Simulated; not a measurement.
# A ladder of settings on liquid K2CO3 at 1190 K (180 atoms), part 4 of 4

One fixed geometry of liquid K2CO3 at 1190 K (180 atoms) is solved on a ladder of settings. A setting counts as converged where the r.m.s. difference of forces stays under 1 % of the r.m.s. force.

Kohn-Sham DFT, PBE, PAW (set soft_2), plane waves.

The cell: 30 C, 90 O and 60 K. The starting topology of bonds comes from the classical model. The Brillouin zone is sampled at Γ only, in a cell whose shortest periodic width is 15 Å.

So far. Step 9 (Support functions low): Forces differ from the reference by 6.4 meV/Å r.m.s., 0.25 % of their size, well within a tolerance of 1 %; the energy by -4.9 meV/atom. It took 2.3 min and 17 cycles; the reference's time can't be set against it, since the two runs asked for unlike analyses. The two runs also began from different starting densities, which bears on cycles and time.

## Step 12: What the reference run shows

With the settings judged, the reference run is read for its physics.

Length of the force by element:

| element | coordination | atoms | mean length of the force (eV/Å) | spread | least | most |
| --- | --- | --- | --- | --- | --- | --- |
| C | all | 30 | 5.54 | 2.67 | 1.59 | 11.3 |
| K | all | 60 | 0.670 | 0.304 | 0.215 | 1.73 |
| O | all | 90 | 4.14 | 2.76 | 0.506 | 13.2 |

Löwdin charges by element (they lack the spilled electrons, 0.058 e an atom on average):

| element | coordination | atoms | mean charge (e) | spread | least | most |
| --- | --- | --- | --- | --- | --- | --- |
| C | all | 30 | 0.653 | 0.0254 | 0.582 | 0.695 |
| K | all | 60 | 0.847 | 0.0144 | 0.824 | 0.902 |
| O | all | 90 | -0.667 | 0.0487 | -0.773 | -0.553 |

States in the cell by windows of 1 eV, zero at the Fermi level; the larger projections on atomic orbitals stand beside the total:

| from (eV) | to (eV) | total | O p | K s | C p | O s |
| --- | --- | --- | --- | --- | --- | --- |
| -10 | -9 | 24.4 | 13.4 | 0.7 | 0.2 | 7.1 |
| -9 | -8 | 46.8 | 26.9 | 1.1 | 3.8 | 11.1 |
| -8 | -7 | 144.0 | 90.6 | 1.4 | 32.3 | 15.8 |
| -7 | -6 | 24.9 | 16.3 | 0.2 | 4.0 | 3.7 |
| -6 | -5 | 0.0 | 0.0 | 0.0 | 0.0 | 0.0 |
| -5 | -4 | 24.7 | 23.5 | 0.6 | 0.1 | 0.0 |
| -4 | -3 | 149.4 | 143.0 | 2.4 | 0.4 | 0.2 |
| -3 | -2 | 69.4 | 66.9 | 0.7 | 0.2 | 0.1 |
| -2 | -1 | 46.0 | 44.8 | 0.2 | 0.0 | 0.0 |
| -1 | 0 | 10.5 | 10.2 | 0.0 | 0.0 | 0.0 |
| 0 | 1 | 4.2 | 0.7 | 2.2 | 0.5 | 0.3 |
| 1 | 2 | 19.6 | 1.8 | 12.7 | 1.1 | 1.1 |
| 2 | 3 | 40.7 | 4.0 | 21.2 | 3.3 | 1.3 |
| 3 | 4 | 79.6 | 8.0 | 23.1 | 8.1 | 1.1 |
| 4 | 5 | 119.2 | 9.1 | 17.0 | 9.8 | 1.2 |

Between -26 and -10 eV lie 540 more states.

The stored curve holds about 1080 of the 1200 electrons; the rest, give or take the few that broadening carries across the Fermi level, lie in deeper levels below its range.

The levels nearest the highest filled one (over half full), pooled over k-points and spins:

| level less the highest filled one (eV) | occupation |
| --- | --- |
| -0.446 | 2 |
| -0.193 | 2 |
| -0.164 | 2 |
| -0.110 | 2 |
| -0.0927 | 2 |
| 0 | 2 |
| 1.23 | 0 |
| 1.40 | 0 |
| 1.75 | 0 |
| 1.95 | 0 |
| 2.03 | 0 |
| 2.05 | 0 |

Electrostatic potential energy in the ab plane at fractional z = 0.021, with atoms of C and O and K within 0.2 Å of it. With pseudopotentials it is smooth inside the atoms' cores, unlike the true potential.

Ten even steps from '0' (-40 eV) to '9' (9 eV), each cell a mean:
```
9888999985126999999888899999999999999999999
9988999994004999998764468999999999999999999
9999999998558999998610027899999999999999999
9999999999999999998742258999999999999866688
8999999999999999999888889999999999998510158
8877774369999999999999999996569999998631368
8720131039999999999999999972016899999888889
9731277899999999999999999997400353589999999
9988899999999999999999999997411353589999999
7899999999999999999999999982017999999987545
4789999999999999999999999997579999999984000
6889999996689999999999999999999999999986312
8999999950049998889999999999999999999999888
9999998631479988889999999888899999999999999
9999997100589988888999988777889999877999999
9999998645899988888999988877899999401699999
8899999999999998899999999888999999744899888
8899999999999999999999999999999999999999888
9999875457899999999999999999999999999999999
9999730004899999999973257789999999888899999
9999852136899999999961010027999998876789999
9999988888999999999998861038999998876689999
9999999987567999999999983259999999888899999
9988999872004899999999997789999999999999999
```
Columns run along a (15.4 Å; values clipped at the 3rd and 97th percentile), rows up along b (15.4 Å). Atoms in or near the plane, at fractional coordinates: C at (0.24, 0.01), O at (0.25, 0.93), C at (0.58, 0.12), O at (0.51, 0.16), C at (0.70, 0.66), O at (0.66, 0.73), C at (0.20, 0.39), O at (0.23, 0.47), C at (0.08, 0.71), O at (0.16, 0.73), K at (0.17, 0.17).

Valence density in the ab plane at fractional z = 0.021, with atoms of C and O and K within 0.2 Å of it. It is the smooth field of the valence electrons, not physical close to the nuclei.

Ten steps, logarithmic in the rise over the least value, from '0' (0.0 e/Å³) to '9' (6.1 e/Å³), each cell a mean:
```
2221000246876310000011112211111112221112332
1110000247997410001356652100000112332123432
0000000135775310002588874100000001221112221
0000000011221100001467763100000000011355531
1001123321000000000123221012221000013688863
1234467874100000000000000246874210012578752
3566779984200000000000001369996433321233322
3566655542100000110000001246777678752100011
2333321111000012332100001245777678752100111
4211000000000023443110001368986433321014666
6310000011110012222111000246764210000136898
5200001256653111111222100012221000000025787
1000002479985212211222100000000000000012333
0000013578763211211111000122100000122122110
0000024677531111110000001344310013465422110
1000023565421001110000001233210124799732111
2100012232110000000000000011000014687531233
2100011211000000000000000000000001233211233
2100246664100000000123431111100000000001122
3211478986310000001368975444321000112111244
3211367875211100001379987765421001345432244
1100023332334320000235567764311001345531112
0000000124565421000011358874211000122210000
1111000246776420000001246653212111100001111
```
Columns run along a (15.4 Å), rows up along b (15.4 Å). Atoms in or near the plane, at fractional coordinates: C at (0.24, 0.01), O at (0.25, 0.93), C at (0.58, 0.12), O at (0.51, 0.16), C at (0.70, 0.66), O at (0.66, 0.73), C at (0.20, 0.39), O at (0.23, 0.47), C at (0.08, 0.71), O at (0.16, 0.73), K at (0.17, 0.17).

Mean Löwdin charges: C +0.65, K +0.85, O -0.67 e (they miss 0.86 % of the electrons, so they add up to more than the cell's charge). The largest share in the top eV of filled states is O p (99 % of the projected weight), and in the lowest eV of empty states K s (68 % of the projected weight).

## Step 13: Distances and neighbours

Bonds and neighbours are counted at the geometry of the runs.

Density 1.9 g/cm³, 20.13 Å³ an atom.

g(r), total and by pair (bins of 0.2 Å):

| r (Å) | total | O-O | O-K | O-C | K-K | K-C | C-C |
| --- | --- | --- | --- | --- | --- | --- | --- |
| 1.10 | 0.54 | 0.00 | 0.00 | 3.20 | 0.00 | 0.00 | 0.00 |
| 1.30 | 4.45 | 0.00 | 0.00 | 26.65 | 0.00 | 0.00 | 0.00 |
| 1.50 | 0.04 | 0.00 | 0.00 | 0.26 | 0.00 | 0.00 | 0.00 |
| 1.70 | 0.00 | 0.00 | 0.00 | 0.00 | 0.00 | 0.00 | 0.00 |
| 1.90 | 0.00 | 0.00 | 0.00 | 0.00 | 0.00 | 0.00 | 0.00 |
| 2.10 | 1.14 | 4.54 | 0.00 | 0.00 | 0.00 | 0.00 | 0.00 |
| 2.30 | 0.60 | 2.23 | 0.14 | 0.00 | 0.00 | 0.00 | 0.00 |
| 2.50 | 0.47 | 0.00 | 1.42 | 0.00 | 0.00 | 0.00 | 0.00 |
| 2.70 | 1.14 | 0.00 | 3.25 | 0.00 | 0.11 | 0.33 | 0.00 |
| 2.90 | 1.08 | 0.08 | 2.43 | 0.00 | 0.29 | 1.97 | 0.00 |
| 3.10 | 0.92 | 0.15 | 1.59 | 0.05 | 0.59 | 2.51 | 0.00 |
| 3.30 | 1.05 | 0.46 | 1.52 | 0.10 | 1.09 | 2.65 | 0.00 |
| 3.50 | 0.88 | 0.38 | 0.91 | 0.22 | 1.36 | 2.65 | 0.00 |
| 3.70 | 0.86 | 0.83 | 0.72 | 0.43 | 1.35 | 1.75 | 0.00 |
| 3.90 | 0.98 | 0.74 | 0.95 | 0.49 | 1.42 | 2.09 | 0.42 |
| 4.10 | 0.98 | 0.87 | 1.04 | 0.85 | 0.95 | 1.29 | 0.78 |
| 4.30 | 1.06 | 1.32 | 0.98 | 1.05 | 1.27 | 0.65 | 0.35 |
| 4.50 | 0.97 | 0.81 | 1.07 | 1.03 | 1.31 | 0.64 | 0.95 |
| 4.70 | 0.98 | 1.19 | 0.85 | 1.40 | 0.77 | 0.47 | 0.87 |
| 4.90 | 1.12 | 1.40 | 1.01 | 1.33 | 1.09 | 0.40 | 1.73 |
| 5.10 | 0.99 | 1.16 | 0.78 | 1.50 | 0.92 | 0.43 | 1.35 |
| 5.30 | 1.08 | 1.44 | 0.65 | 1.48 | 1.17 | 0.54 | 2.29 |
| 5.50 | 1.03 | 1.12 | 0.77 | 1.57 | 1.12 | 0.53 | 1.92 |
| 5.70 | 0.95 | 1.09 | 0.82 | 1.20 | 0.98 | 0.50 | 1.47 |
| 5.90 | 1.04 | 1.21 | 0.83 | 1.30 | 1.03 | 0.76 | 1.77 |
| 6.10 | 1.03 | 1.06 | 0.95 | 1.09 | 1.01 | 0.89 | 1.81 |
| 6.30 | 0.97 | 0.97 | 0.94 | 1.01 | 0.93 | 1.03 | 0.88 |
| 6.50 | 1.14 | 1.24 | 1.04 | 1.17 | 1.09 | 1.27 | 0.99 |

The surroundings of O52, whose charge lies farthest from its element's mean, nearest first, numbered as they follow in the input and with coordinates relative to it.

| atom | x | y | z | distance (Å) | Löwdin charge (e) | Fx | Fy | Fz (eV/Å) |
| --- | --- | --- | --- | --- | --- | --- | --- | --- |
| O52 | 0.00 | 0.00 | 0.00 | 0.00 | -0.55 | -6.32 | 0.76 | -10.72 |
| C49 | 0.61 | -0.25 | 0.93 | 1.14 | 0.67 | 3.96 | 3.25 | 9.08 |
| O50 | 0.80 | 0.76 | 1.78 | 2.10 | -0.76 | 0.59 | 1.43 | 1.32 |
| O51 | 1.06 | -1.33 | 1.34 | 2.17 | -0.69 | 1.56 | -5.24 | 0.37 |
| K180 | -0.96 | -2.64 | 0.32 | 2.83 | 0.85 | 0.57 | -0.55 | -0.23 |
| K154 | -1.14 | 2.38 | -1.70 | 3.14 | 0.86 | 0.36 | -0.24 | -0.02 |
| K165 | 2.32 | -1.67 | -1.82 | 3.39 | 0.83 | 0.04 | -0.26 | 0.19 |
| C25 | -1.71 | -1.54 | -2.66 | 3.52 | 0.67 | -0.83 | 1.12 | -4.38 |
| O12 | 2.06 | 1.73 | -2.43 | 3.63 | -0.69 | -1.81 | -0.41 | 0.70 |
| K139 | 2.11 | 3.07 | 0.25 | 3.74 | 0.82 | -0.39 | -0.34 | 0.32 |
| O28 | -0.86 | -1.14 | -3.58 | 3.85 | -0.71 | 1.30 | 0.76 | 0.39 |
| O26 | -1.73 | -2.66 | -2.20 | 3.86 | -0.64 | 2.88 | -6.49 | 3.30 |

## Step 14: Results

| Item | Value |
| --- | --- |
| free energy per atom | -838.3894 eV/atom |
| pressure | 4.676 GPa |
| r.m.s. force component | 2.507 eV/Å |
| gap (highest filled to lowest empty level) | 1.225 eV |
| wall time of the 9 DFT runs | 15 min |

**Reading.** No finished run tests a higher cutoff or a denser k-mesh on its own, so convergence there is open. Of the numerical variants, support functions medium (0.25 %) and support functions low (0.25 %) stay within 1 % of the reference; cutoff 250 eV (12 %) lies over 1 %. Among the changes of functional, dispersion, potentials or spin set against this reference that can be judged, functional r2SCAN (500 eV) moves the forces most, by 233 meV/Å r.m.s. (9.3 %). Left aside here: spin polarised (0.011 meV/Å). At 180 atoms the fastest of the runs at a preset level, support functions low, takes roughly 2.3 times the time of plane waves (whose run also made extra analyses, so the like-for-like ratio is larger), in 17 SCF cycles against 11. Differences between support functions and plane waves include what basis error the plane-wave run still has.

Between filled and empty levels lie 1.23 eV (at Γ alone); a semilocal functional tends to put such gaps too low. In a disordered cell it changes from sample to sample and from frame to frame.

What to keep in mind: In the spin-polarised runs the search for a state of lower energy was switched off. The force components of 2.5 eV/Å r.m.s. hold both thermal displacement and the mismatch between the potential that made the cell and DFT. The pressure of 4.7 GPa is that of one thermal frame, in which the classical model's bond lengths enter as well as the volume, without the kinetic term. Charged cells carry a uniform neutralising background, with no correction for images.

Wall times in the study that this comes from, which may hold more runs than are used here (K2CO3, 180 atoms, k-mesh 1×1×1), all on 16 threads of Arm Neoverse V1, shared host:

| run | level | charge | cutoff | wall time |
| --- | --- | --- | --- | --- |
| SCF and DOS | PBE | 0 | 420 eV | 61 s |
| SCF and DOS (altered settings) | PBE | 0 | 250 eV | 33 s |
| SCF and DOS | r2SCAN | 0 | 500 eV | 1.7 min |
| SCF and DOS | PBE, spin-polarised | -1 | 420 eV | 1.9 min |
| SCF and DOS | PBE, medium-accuracy support functions | 0 | 464 eV | 2.6 min |
| SCF and DOS | PBE, spin-polarised | 0 | 420 eV | 100 s |
| SCF and DOS | RPBE | 0 | 420 eV | 55 s |
| SCF and DOS | PBE, low-accuracy support functions | 0 | 420 eV | 2.3 min |
| SCF and DOS | r2SCAN+rVV10 | 0 | 500 eV | 2.9 min |

[Logs are printed without paths, hosts, clocks, repeated set-up lines and the standing remarks that a program may print on its own settings, such as how far it seeks lower states.]

[Hosts, paths, dates, database ids (printed as entryN), source tags and the programs' standing remarks are cut or masked in the printed files.]
